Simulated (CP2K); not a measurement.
# Inner-shell spectrum of dimethyl sulfone, part 2 of 2

Aim: the absorption lines of gas-phase dimethyl sulfone (S L₂,₃ edge), atom by atom, and how they depend on functional, basis and the core-level correction.

CP2K 2026.2; core excitations of dimethyl sulfone by linear-response TDDFT with core-valence separation.

So far. Step 2 (Geometry): The optimisation converged. Bond lengths (Å): C1–S2 1.792, S2–C3 1.792, S2–O4 1.453, S2–O5 1.454, C–H 1.096. Step 4 (GW2X correction, S L₂,₃ edge): The lowest line over the strength cut lies at 172.62 eV, against 169.61 eV (PBEh(45%), aug-cc-pVDZ).

## 5. Another functional, S L₂,₃ edge

Level of this step: core excitations by linear-response TDDFT with core-valence separation, all-electron GAPW, PBE0, spin-orbit coupling (CP2K).

Changed: functional from PBEh(45%) to PBE0.

Input file run.inp:

```
&GLOBAL
  PROJECT mol
  RUN_TYPE ENERGY
  PRINT_LEVEL LOW
  PREFERRED_DIAG_LIBRARY SCALAPACK
&END GLOBAL
&FORCE_EVAL
  &DFT
    BASIS_SET_FILE_NAME EMSL_BASIS_SETS
    POTENTIAL_FILE_NAME POTENTIAL
    AUTO_BASIS RI_XAS MEDIUM
    CHARGE 0
    &MGRID
      CUTOFF 300
      REL_CUTOFF 50
      NGRIDS 5
    &END MGRID
    &QS
      METHOD GAPW
    &END QS
    &POISSON
      PERIODIC NONE
      PSOLVER WAVELET
    &END POISSON
    &SCF
      SCF_GUESS ATOMIC
      EPS_SCF 1.0E-07
      MAX_SCF 60
    &END SCF
    &RELATIVISTIC
      METHOD ZORA
      ZORA_TYPE MP
      TRANSFORMATION ATOM
    &END RELATIVISTIC
    &XC
      &XC_FUNCTIONAL
        &HYB_GGA_XC_PBEH
        &END HYB_GGA_XC_PBEH
      &END XC_FUNCTIONAL
      &HF
        FRACTION 0.25
        &MEMORY
          MAX_MEMORY 6000
        &END MEMORY
      &END HF
    &END XC
    &XAS_TDP
      &DONOR_STATES
        DEFINE_EXCITED BY_INDEX
        ATOM_LIST 2
        STATE_TYPES 2p
        N_SEARCH 9
        LOCALIZE
      &END DONOR_STATES
      TAMM_DANCOFF T
      N_EXCITED 16
      EXCITATIONS RCS_SINGLET
      EXCITATIONS RCS_TRIPLET
      SOC
      GRID S 150 200
      &KERNEL
        RI_REGION 3
        &XC_FUNCTIONAL
          &HYB_GGA_XC_PBEH
          &END HYB_GGA_XC_PBEH
        &END XC_FUNCTIONAL
        &EXACT_EXCHANGE
          FRACTION 0.25
        &END EXACT_EXCHANGE
      &END KERNEL
    &END XAS_TDP
    &LOCALIZE
    &END LOCALIZE
  &END DFT
  &SUBSYS
    &CELL
      ABC 13 13 13
      PERIODIC NONE
    &END CELL
    &TOPOLOGY
      &CENTER_COORDINATES
      &END CENTER_COORDINATES
    &END TOPOLOGY
    &COORD
      C     1.310187    0.612371   -0.032383
      S     0.078554   -0.611136   -0.477476
      C    -1.376571   -0.097037    0.432862
      O     0.507691   -1.891530    0.059517
      O    -0.204296   -0.466944   -1.896559
      H     0.974607    1.605676   -0.350850
      H     2.217236    0.327234   -0.579357
      H     1.491905    0.573028    1.047348
      H    -2.154548   -0.827644    0.179548
      H    -1.679886    0.905095    0.109978
      H    -1.164879   -0.129114    1.507373
    &END COORD
    &KIND C
      BASIS_SET aug-cc-pVDZ
      POTENTIAL ALL
    &END KIND
    &KIND S
      BASIS_SET aug-cc-pVDZ
      POTENTIAL ALL
    &END KIND
    &KIND O
      BASIS_SET aug-cc-pVDZ
      POTENTIAL ALL
    &END KIND
    &KIND H
      BASIS_SET aug-cc-pVDZ
      POTENTIAL ALL
    &END KIND
  &END SUBSYS
&END FORCE_EVAL
```

The run is started by

```console
> OMP_NUM_THREADS=4 cp2k.psmp -i run.inp -o run.out
```

Numbers of over 12 decimals in the logs are rounded to 6 here.

The program printed:

```text
 [... SCF ...]
 Total energy:                                              -629.755842
 [...]
  # Start of calculations for donor state of type 2p for atom   2 of kind S
    The following localized MO(s) have been associated with the donor state(s)
    based on the overlap with the components of a minimal STO basis:
                                             Spin   MO index     overlap(sum)
                                                1          7          1.60458
[...]
1         9      0.999
    Calculations done:
    First singlet XAS excitation energy (eV):                165.997920
    First triplet XAS excitation energy (eV):                165.752877
    First SOC XAS excitation energy (eV):                    165.427887
  !===========================================================================!
  !     End of TDDFPT driven X-rays absorption spectroscopy calculations      !
  !===========================================================================!
 ENERGY| Total FORCE_EVAL ( QS ) energy [hartree]           -629.755842
```

Elapsed: 45 s, on 4 threads of Arm Neoverse V1, shared host; peak memory 2 GiB; 2 min of CPU time.

The lowest line over the strength cut lies at 165.59 eV, against 169.61 eV (PBEh(45%), aug-cc-pVDZ).

## 6. Another basis, S L₂,₃ edge

Changed: basis from aug-cc-pVDZ to 6-31G*.

Input file run.inp:

```
&GLOBAL
  PROJECT mol
  RUN_TYPE ENERGY
  PRINT_LEVEL LOW
  PREFERRED_DIAG_LIBRARY SCALAPACK
&END GLOBAL
&FORCE_EVAL
  &DFT
    BASIS_SET_FILE_NAME EMSL_BASIS_SETS
    POTENTIAL_FILE_NAME POTENTIAL
    AUTO_BASIS RI_XAS MEDIUM
    CHARGE 0
    &MGRID
      CUTOFF 300
      REL_CUTOFF 50
      NGRIDS 5
    &END MGRID
    &QS
      METHOD GAPW
    &END QS
    &POISSON
      PERIODIC NONE
      PSOLVER WAVELET
    &END POISSON
    &SCF
      SCF_GUESS ATOMIC
      EPS_SCF 1.0E-07
      MAX_SCF 60
    &END SCF
    &RELATIVISTIC
      METHOD ZORA
      ZORA_TYPE MP
      TRANSFORMATION ATOM
    &END RELATIVISTIC
    &XC
      &XC_FUNCTIONAL
        &HYB_GGA_XC_PBEH
          _BETA 0.45
        &END HYB_GGA_XC_PBEH
      &END XC_FUNCTIONAL
      &HF
        FRACTION 0.45
        &MEMORY
          MAX_MEMORY 6000
        &END MEMORY
      &END HF
    &END XC
    &XAS_TDP
      &DONOR_STATES
        DEFINE_EXCITED BY_INDEX
        ATOM_LIST 2
        STATE_TYPES 2p
        N_SEARCH 9
        LOCALIZE
      &END DONOR_STATES
      TAMM_DANCOFF T
      N_EXCITED 16
      EXCITATIONS RCS_SINGLET
      EXCITATIONS RCS_TRIPLET
      SOC
      GRID S 150 200
      &KERNEL
        RI_REGION 3
        &XC_FUNCTIONAL
          &HYB_GGA_XC_PBEH
            _BETA 0.45
          &END HYB_GGA_XC_PBEH
        &END XC_FUNCTIONAL
        &EXACT_EXCHANGE
          FRACTION 0.45
        &END EXACT_EXCHANGE
      &END KERNEL
    &END XAS_TDP
    &LOCALIZE
    &END LOCALIZE
  &END DFT
  &SUBSYS
    &CELL
      ABC 13 13 13
      PERIODIC NONE
    &END CELL
    &TOPOLOGY
      &CENTER_COORDINATES
      &END CENTER_COORDINATES
    &END TOPOLOGY
    &COORD
      C     1.310187    0.612371   -0.032383
      S     0.078554   -0.611136   -0.477476
      C    -1.376571   -0.097037    0.432862
      O     0.507691   -1.891530    0.059517
      O    -0.204296   -0.466944   -1.896559
      H     0.974607    1.605676   -0.350850
      H     2.217236    0.327234   -0.579357
      H     1.491905    0.573028    1.047348
      H    -2.154548   -0.827644    0.179548
      H    -1.679886    0.905095    0.109978
      H    -1.164879   -0.129114    1.507373
    &END COORD
    &KIND C
      BASIS_SET 6-31G*
      POTENTIAL ALL
    &END KIND
    &KIND S
      BASIS_SET 6-31G*
      POTENTIAL ALL
    &END KIND
    &KIND O
      BASIS_SET 6-31G*
      POTENTIAL ALL
    &END KIND
    &KIND H
      BASIS_SET 6-31G*
      POTENTIAL ALL
    &END KIND
  &END SUBSYS
&END FORCE_EVAL
```

The program printed:

```text
 [... SCF ...]
 Total energy:                                              -629.754538
 [...]
  # Start of calculations for donor state of type 2p for atom   2 of kind S
    The following localized MO(s) have been associated with the donor state(s)
    based on the overlap with the components of a minimal STO basis:
                                             Spin   MO index     overlap(sum)
                                                1          7          1.61613
[...]
1         9      1.000
    Calculations done:
    First singlet XAS excitation energy (eV):                169.919456
    First triplet XAS excitation energy (eV):                169.350187
    First SOC XAS excitation energy (eV):                    169.074532
  !===========================================================================!
  !     End of TDDFPT driven X-rays absorption spectroscopy calculations      !
  !===========================================================================!
 ENERGY| Total FORCE_EVAL ( QS ) energy [hartree]           -629.754538
```

Wall time 28 s (4 threads); peak memory 1.4 GiB.

The lowest line over the strength cut lies at 169.09 eV, against 169.61 eV (PBEh(45%), aug-cc-pVDZ).

```csv
atom,energy (eV),states,"strength, one atom"
S2 (bonded to 2 C and 2 O),169.09,2,0.0003
,169.38,1,0.0018
,169.42,1,0.0020
,169.53,1,0.0011
```

## 7. The S L₂,₃ edge level by level

```csv
level,exact exchange (%),S2 (eV)
PBE0,25,165.7
PBEh(45%),45,170.4
PBEh(45%) + GW2X,45,173.4
```

First maxima of the broadened partial spectra.

## 8. Results

- S L₂,₃ edge, leading lines, PBEh(45%) + GW2X: S2 173.38 eV

**Reading.** Lines are vertical, at one geometry, with no vibrational structure. GW2X ionisation energies and lines can be off by 1 to 2 eV either way, and a good line position may hide errors that cancel. Rydberg lines, and the discretised continuum above threshold, depend on the basis and the box.

[Banner, clock and machine lines of the logs are left out without a mark of their own.]

[Logs are printed without paths, hosts, clocks, repeated set-up lines and the standing remarks that a program may print on its own settings, such as how far it seeks lower states.]

[Hosts, paths, dates, database ids (printed as entryN), source tags and the programs' standing remarks are cut or masked in the printed files.]
